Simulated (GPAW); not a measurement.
# rock-salt (TiN)₁₋ₓ(ZrN)ₓ at x = 0.5: the N K absorption edge

Aim: the N K edge in rock-salt (TiN)₁₋ₓ(ZrN)ₓ at x = 0.5, one member of a composition series.

Program: GPAW 26.7.0. Level of theory: X-ray absorption from dipole matrix elements to empty bands, plane-wave PAW PBE. Results are calculated unless marked as measured.

**1. The structure**

The cell holds 16 atoms: 4 Ti, 8 N and 4 Zr. Its edges and angles: a = 6.235 Å, b = 6.235 Å, c = 6.235 Å, α = 60.0°, β = 60.0°, γ = 60.0°. 16-atom rock-salt cell, 4 of 8 Ti sites taken by Zr at random, lattice constants typed for the ends and interpolated (Vegard).

Structure file:

```cif
data_structure
_symmetry_space_group_name_H-M 'P 1'
_symmetry_Int_Tables_number 1
_cell_length_a 6.2353
_cell_length_b 6.2353
_cell_length_c 6.2353
_cell_angle_alpha 60.000
_cell_angle_beta 60.000
_cell_angle_gamma 60.000
_cell_volume 171.42
loop_
_atom_site_label
_atom_site_type_symbol
_atom_site_fract_x
_atom_site_fract_y
_atom_site_fract_z
_atom_site_occupancy
Ti1 Ti 0.99810 0.99704 0.99785 1
N2 N 0.75004 0.25123 0.24876 1
Zr3 Zr 0.00070 0.00196 0.49776 1
N4 N 0.74918 0.24764 0.75181 1
Zr5 Zr 0.00335 0.49916 0.00101 1
N6 N 0.75027 0.74784 0.25191 1
Zr7 Zr 0.99821 0.50057 0.50033 1
N8 N 0.74590 0.75264 0.74986 1
Ti9 Ti 0.49957 0.99901 0.00164 1
N10 N 0.25178 0.25377 0.25379 1
Zr11 Zr 0.50175 0.00129 0.50122 1
N12 N 0.24776 0.24657 0.75140 1
Ti13 Ti 0.50013 0.49903 0.99972 1
N14 N 0.25197 0.75049 0.24957 1
Ti15 Ti 0.50003 0.49934 0.50078 1
N16 N 0.25140 0.74620 0.74974 1
```

**2. Relaxation**

Bond lengths around the absorber set the edge shape, so the atoms are relaxed before any spectrum.

Contents of relax.py:

```python
import numpy as np
from ase import Atoms
from ase.parallel import parprint, paropen
from gpaw import GPAW, PW, FermiDirac, Mixer, MixerDif, setup_paths
from ase.optimize import BFGS

atoms = Atoms('TiNZrNZrNZrNTiNZrNTiNTiN',
    cell=[[0, 4.409, 4.409],
     [4.409, 0, 4.409],
     [4.409, 4.409, 0]],
    scaled_positions=[[0.998098, 0.997039, 0.997847],
     [0.750044, 0.251233, 0.248761],
     [0.000704, 0.00196, 0.497762],
     [0.749177, 0.247636, 0.75181],
     [0.003348, 0.499164, 0.001012],
     [0.750274, 0.747837, 0.251911],
     [0.998205, 0.500572, 0.500326],
     [0.745899, 0.752643, 0.749862],
     [0.499566, 0.999006, 0.001645],
     [0.251784, 0.253765, 0.253786],
     [0.501755, 0.001291, 0.50122],
     [0.247761, 0.246571, 0.751395],
     [0.500129, 0.499027, 0.999724],
     [0.251971, 0.750486, 0.249572],
     [0.500027, 0.49934, 0.50078],
     [0.251397, 0.746197, 0.749742]],
    pbc=True)
atoms.calc = GPAW(legacy_gpaw=True, mode=PW(500, force_complex_dtype=True), xc='PBE', setups={},
    kpts={'size': (4, 4, 4), 'gamma': True}, occupations=FermiDirac(0.08),
    charge=0, mixer=Mixer(0.1, 5, 50), maxiter=150,
    convergence={'density': 0.0001, 'eigenstates': 1e-6}, txt='relax.txt')
steps = []
opt = BFGS(atoms, logfile='-')
opt.attach(lambda: steps.append([atoms.get_potential_energy(), float(np.linalg.norm(atoms.get_forces(), axis=1).max())]))
done = opt.run(fmax=0.05, steps=30)
out = dict(done=bool(done), steps=steps, frac=atoms.get_scaled_positions().tolist())
import json
with paropen('out.json', 'w') as f:
    json.dump(out, f)
```

The run is started by

```console
$ OMP_NUM_THREADS=1 mpirun -n 4 gpaw python relax.py
```

Numbers of over 12 decimals in the logs are rounded to 6 here.

What it wrote:

```text
Input parameters:
  convergence: {density: 0.0001,
                eigenstates: 1e-06}
  kpts: {gamma: True,
         size: (4, 4, 4)}
  maxiter: 150
  mixer: {backend: pulay,
          beta: 0.1,
          method: separate,
          nmaxold: 5,
          weight: 50}
  mode: {ecut: 500.0,
         force_complex_dtype: True,
         name: pw}
  occupations: {fixmagmom: False,
                name: fermi-dirac,
[...]
14 Ti   -0.01389    0.00101   -0.00940
 15 N     0.02537   -0.00553    0.00799
Step     Time          Energy          fmax
BFGS:    0 02:03:36     -145.529233        1.194455
BFGS:    1 02:04:42     -145.613856        0.930638
BFGS:    2 02:06:04     -145.748385        0.199638
BFGS:    3 02:06:56     -145.752865        0.149413
BFGS:    4 02:07:35     -145.754881        0.101584
BFGS:    5 02:08:26     -145.755567        0.080741
BFGS:    6 02:09:05     -145.756057        0.043570
[key lines of the parts left out:]
Converged after 6 iterations.
Dipole moment: (0.112955, -0.009617, 0.351372) |e|*Ang
Free energy:   -145.756057
Fermi level: 12.71076
```

Elapsed: 8.1 min, on 4 MPI ranks of Intel Xeon Platinum 8223CL at 3.00GHz (Skylake/Cascade Lake), shared host; peak memory 0.44 GiB; 32 min of CPU time.

In 6 steps the energy fell by 226 meV (energies extrapolated to zero smearing) and the largest force to 0.044 eV/Å. Atom 10 (N; the text counts from 1, the script from 0) is among those that moved most, by 0.09 Å.

**3. Ground state of the crystal**

A plain self-consistent run shows whether there is a gap, which decides the set-up of the core-hole run.

Contents of scf.py:

```python
import numpy as np
from ase import Atoms
from ase.parallel import parprint, paropen
from gpaw import GPAW, PW, FermiDirac, Mixer, MixerDif, setup_paths
from gpaw.test import gen
setup_paths.insert(0, '.')
gen('N', name='nch1s', xcname='PBE', corehole=(1, 0, 0), write_xml=True)
from gpaw.mpi import world
world.barrier()

atoms = Atoms('TiNZrNZrNZrNTiNZrNTiNTiN',
    cell=[[0, 4.409, 4.409],
     [4.409, 0, 4.409],
     [4.409, 4.409, 0]],
    scaled_positions=[[0.9988225, 0.9989929, 0.9995572],
     [0.7442523, 0.2552847, 0.2445867],
     [0.0003642, 0.999831, 0.5000207],
     [0.7387346, 0.2496181, 0.7615833],
     [0.0001988, 0.4994911, 0.0004953],
     [0.7440721, 0.7552289, 0.244922],
     [0.9996339, 0.499823, 0.5006391],
     [0.7386609, 0.7499854, 0.7618369],
     [0.5007161, 0.9992602, 0.0006282],
     [0.2612133, 0.250008, 0.2391082],
     [0.49998, 0.9999689, 0.5006499],
     [0.2553134, 0.243466, 0.7566906],
     [0.5000278, 0.4995841, 0.000302],
     [0.261155, 0.749564, 0.2392532],
     [0.5007117, 0.4999873, 0.5012053],
     [0.256002, 0.7436088, 0.7558069]],
    pbc=True)
atoms.calc = calc = GPAW(legacy_gpaw=True, mode=PW(500, force_complex_dtype=True), xc='PBE', setups={1: 'nch1s'},
    kpts={'size': (4, 4, 4), 'gamma': True}, occupations=FermiDirac(0.05),
    charge=0, mixer=Mixer(0.1, 5, 50), maxiter=150,
    convergence={'density': 0.0001, 'eigenstates': 1e-6}, txt='scf.txt')
energy = atoms.get_potential_energy() + calc.get_reference_energy()
ef = calc.get_fermi_level()
out = dict(energy=energy, fermi=ef, forces=atoms.get_forces().tolist())
parprint(f'all-electron energy {energy:.4f} eV, Fermi level {ef:.4f} eV')
ev = np.array([[calc.get_eigenvalues(k, s) for k in range(len(calc.get_ibz_k_points()))] for s in range(calc.get_number_of_spins())])
out['homo'], out['lumo'], out['counts'] = ev[ev < ef].max(), ev[ev > ef].min(), sorted(set((ev < ef).sum((0, 2)).tolist()))
out['filled'] = (ev[:, 0] < ef).sum(1).tolist()
import json
with paropen('out.json', 'w') as f:
    json.dump(out, f)
```

The run is started by

```console
$ OMP_NUM_THREADS=1 mpirun -n 4 gpaw python scf.py
```

What it wrote:

```text
Input parameters:
  convergence: {density: 0.0001,
                eigenstates: 1e-06}
  kpts: {gamma: True,
         size: (4, 4, 4)}
  maxiter: 150
  mixer: {backend: pulay,
          beta: 0.1,
          method: separate,
          nmaxold: 5,
          weight: 50}
  mode: {ecut: 500.0,
         force_complex_dtype: True,
         name: pw}
  occupations: {fixmagmom: False,
                name: fermi-dirac,
                width: 0.05}
  setups: {1: nch1s}
  xc: PBE

Initialize ...

[... PAW data sets ...]

Reference energy: -496324.114195  # eV

Spin-paired calculation

[... convergence settings ...]
Symmetries present (total): 1
  [... symmetry matrices ...]

64 k-points: 4 x 4 x 4 Monkhorst-Pack grid + [1/8,1/8,1/8]
36 k-points in the irreducible part of the Brillouin zone
       k-points in crystal coordinates                weights
   0:     0.00000000    0.00000000    0.00000000          1/64
   1:     0.00000000    0.00000000    0.25000000          2/64
   2:     0.00000000    0.00000000    0.50000000          1/64
   3:     0.00000000    0.25000000   -0.25000000          2/64
   4:     0.00000000    0.25000000    0.00000000          2/64
   5:     0.00000000    0.25000000    0.25000000          2/64
   6:     0.00000000    0.25000000    0.50000000          2/64
   7:     0.00000000    0.50000000    0.00000000          1/64
   8:     0.00000000    0.50000000    0.25000000          2/64
   9:     0.00000000    0.50000000    0.50000000          1/64
          ...
  35:     0.50000000    0.50000000    0.50000000          1/64

Wave functions: Plane wave expansion
  Cutoff energy: 500.000 eV
  Number of coefficients (min, max): 4285, 4360
  Pulay-stress correction: 0.000000 eV/Ang^3 (de/decut=0.000000)
  Using FFTW library
  Wavefunction extrapolation:
    Improved wavefunction reuse through dual PAW basis

Occupation numbers: Fermi-Dirac:
  width: 0.0500  # eV

Eigensolver
   Davidson(niter=2)

Densities:
  Coarse grid: 35*35*35 grid
  Fine grid: 70*70*70 grid
  Total Charge: 0.000000

Density mixing:
  Method: separate
  Backend: pulay
  Linear mixing parameter: 0.1
  old densities: 5
  Width of damping distribution: 1.1
  Damping of long wavelength oscillations: 50

[... Hamiltonian set-up ...]
Number of atoms: 16
Number of atomic orbitals: 136
Number of bands in calculation: 86
Number of valence electrons: 136
Bands to converge: occupied

... initialized

Initializing position-dependent things.

Density initialized from atomic densities
Creating initial wave functions:
  86 bands from LCAO basis set

                             Ti

                 Zr   N
               N     Zr

              Ti N
          N    Ti    N
         Ti   N    Zr

               N
         N
       Zr

Atomic positions and initial magnetic moments

Positions:
   0 Ti     8.811607    8.810856    8.808368    ( 0.0000,  0.0000,  0.0000)
   1 N      2.203933    4.359791    4.406959    ( 0.0000,  0.0000,  0.0000)
   2 Zr     6.612846    2.206197    4.409861    ( 0.0000,  0.0000,  0.0000)
   3 N      4.458387    6.614902    4.357647    ( 0.0000,  0.0000,  0.0000)
   4 Zr     2.204440    0.003060    2.203133    ( 0.0000,  0.0000,  0.0000)
   5 N      4.409665    4.360475    6.610418    ( 0.0000,  0.0000,  0.0000)
   6 Zr     4.411037    6.614704    6.611105    ( 0.0000,  0.0000,  0.0000)
[...]
13 N      4.359695    2.206300    4.456260    ( 0.0000,  0.0000,  0.0000)
  14 Ti     4.414258    4.417452    4.412082    ( 0.0000,  0.0000,  0.0000)
  15 N      6.610924    4.461065    4.407284    ( 0.0000,  0.0000,  0.0000)

Unit cell:
           periodic     x           y           z      points  spacing
  1. axis:    yes    0.000000    4.409000    4.409000    35     0.1455
  2. axis:    yes    4.409000    0.000000    4.409000    35     0.1455
  3. axis:    yes    4.409000    4.409000    0.000000    35     0.1455

  Lengths:   6.235268   6.235268   6.235268
  Angles:   60.000000  60.000000  60.000000

Effective grid spacing dv^(1/3) = 0.1587

iter:   1  -160.528471
iter:   2  -151.231540   -0.36  -0.96
iter:   3  -145.511673   +0.14  -1.09
iter:   4  -145.597082   -0.92  -1.52
iter:   5  -145.747297   -1.73  -1.52
iter:   6  -145.691179   -1.18  -1.59
iter:   7  -145.656341   -2.38  -2.17
iter:   8  -145.648599c  -3.00  -2.58
iter:   9  -145.640015c  -3.04  -2.62
iter:  10  -145.639599c  -3.25  -2.92
iter:  11  -145.639094c  -4.08  -3.01
iter:  12  -145.638541c  -4.13  -3.10
iter:  13  -145.638386c  -4.86  -3.28
iter:  14  -145.638409c  -4.68  -3.41
iter:  15  -145.638335c  -5.15  -3.64
iter:  16  -145.638333c  -6.04c -3.90
iter:  17  -145.638340c  -5.89  -3.97
iter:  18  -145.638336c  -6.53c -4.22c

Converged after 18 iterations.

Dipole moment: (0.112782, -0.009961, 0.351277) |e|*Ang

Energy contributions relative to reference atoms: (reference = -496324.114195)

Kinetic:       +122.926792
Potential:     -127.032315
External:        +0.000000
XC:            -142.047855
Entropy (-ST):   -0.100390
Local:           +0.565237
SIC:             +0.000000
--------------------------
Free energy:   -145.688531
Extrapolated:  -145.638336

Showing only first 2 kpts
 Kpt  Band  Eigenvalues  Occupancy
  0    66     10.41756    2.00000
  0    67     12.22461    1.99987
  0    68     12.22484    1.99987
  0    69     12.23161    1.99985

  1    66     10.79754    2.00000
  1    67     12.59439    1.80625
  1    68     12.60444    1.76810
  1    69     12.67745    1.27809

Fermi level: 12.70601

No gap
No difference between direct/indirect transitions

Forces in eV/Ang:
  0 Ti    0.02295    0.01453    0.01977
  1 N     0.00988    0.00722    0.01142
  2 Zr    0.00885    0.00245   -0.02338
  3 N    -0.01062    0.00274    0.01219
  4 Zr   -0.00684   -0.02589   -0.01844
  5 N     0.00632    0.00653    0.01104
  6 Zr   -0.01266   -0.00251   -0.00099
[...]
13 N     0.01080    0.00027   -0.00925
 14 Ti   -0.00827    0.00678   -0.00254
 15 N     0.02530    0.00121    0.00570
Scalar-relativistic atomic PBE calculation for N (Nitrogen, Z=7)
Core hole in 1s state (1s occupation: 2.0)
300 radial gridpoints.
|------------------------------------------------|
|------------------------------------------------|
[... the atom generator's iteration count ...]

Energy contributions:
-------------------------
Kinetic:      +54.339986
XC:            -6.566540
Potential:   -102.225710
-------------------------
Total:        -54.452265

state      eigenvalue         ekin         rmax
-----------------------------------------------
1s^2.0 :   -14.137683    22.057244        0.148
2s^2.0 :    -0.682897     2.376541        1.013
2p^3.0 :    -0.260504     1.824138        0.974
-----------------------------------------------
(units: Bohr and Hartree)

Generating PAW setup
Kinetic energy of the core from tauc = 44.141722
Cutoffs:
rc(s)=1.140
rc(p)=1.000
rc(d)=1.090
rc(vbar)=1.120
rc(comp)=1.090
rc(nct)=1.140

Kinetic energy of the core states: 44.114489
Charge: 0.0
Core electrons: 2.0
Valence electrons: 5.0
Pseudo-core charge: 0.012446
Shape function alpha=8.417
Pseudo-electron charge 5.019651
state    eigenvalue         norm
--------------------------------
2s(2) :    -0.682897     1.073459
*s    :     0.317103
2p(3) :    -0.260504     0.953429
*p    :     0.739496
*d    :     0.000000
--------------------------------

Diagonalizing with gridspacing h=0.050

state   all-electron     PAW
-------------------------------
2s:      -0.682897    -0.683965
2p:      -0.260504    -0.262602
*d:                    0.047814
*f:                    0.075943
-------------------------------
all-electron energy -496469.7525 eV, Fermi level 12.7060 eV
```

The job ended after 2.6 min (4 MPI ranks; peak memory 0.43 GiB; 10 min of CPU time).

The mesh shows no gap, so the system is treated as a metal and the core electron is put at the Fermi level (neutral cell).

**4. Cell without a hole, the energy reference**

The photon energy needs a difference of total energies, so the cell and mesh of the coming hole run are first run without a hole.

scf.py: that of step 3 with these lines changed.

```diff
@@ -32,3 +32,3 @@
 atoms.calc = calc = GPAW(legacy_gpaw=True, mode=PW(500, force_complex_dtype=True), xc='PBE', setups={1: 'nch1s'},
-    kpts={'size': (4, 4, 4), 'gamma': True}, occupations=FermiDirac(0.05),
+    kpts={'size': (4, 4, 4), 'gamma': True}, occupations=FermiDirac(0.1),
     charge=0, mixer=Mixer(0.1, 5, 50), maxiter=150,
```

What it wrote:

```text
Input parameters:
  convergence: {density: 0.0001,
                eigenstates: 1e-06}
  kpts: {gamma: True,
         size: (4, 4, 4)}
  maxiter: 150
  mixer: {backend: pulay,
          beta: 0.1,
          method: separate,
          nmaxold: 5,
          weight: 50}
  mode: {ecut: 500.0,
         force_complex_dtype: True,
         name: pw}
  occupations: {fixmagmom: False,
                name: fermi-dirac,
[...]
2s(2) :    -0.682897     1.073459
*s    :     0.317103
2p(3) :    -0.260504     0.953429
*p    :     0.739496
*d    :     0.000000
--------------------------------

Diagonalizing with gridspacing h=0.050

state   all-electron     PAW
-------------------------------
2s:      -0.682897    -0.683965
2p:      -0.260504    -0.262602
*d:                    0.047814
*f:                    0.075943
-------------------------------
all-electron energy -496469.7831 eV, Fermi level 12.7106 eV
[key lines of the parts left out:]
Converged after 18 iterations.
Dipole moment: (0.112943, -0.009314, 0.351570) |e|*Ang
Free energy:   -145.808830
Fermi level: 12.71056
```

Wall time 2.5 min (4 MPI ranks); peak memory 0.44 GiB; 10 min of CPU time.

Reference energy: -496469.783 eV with the cores included.

[end of part 1 of 3]

[Banner, clock and machine lines of the logs are left out without a mark of their own.]

[Logs are printed without paths, hosts, clocks, repeated set-up lines and the standing remarks that a program may print on its own settings, such as how far it seeks lower states.]

[Hosts, paths, dates, database ids (printed as entryN), source tags and the programs' standing remarks are cut or masked in the printed files.]

[Lists of maxima count a maximum above −3 eV only where it reaches 4 % of the highest in the window and stands out from its surroundings by 2 % of it (1.5 % where it reaches 55 %); shoulders and weaker maxima are passed over, and of the rest the first, up to two pre-edge ones and the few strongest are named.]
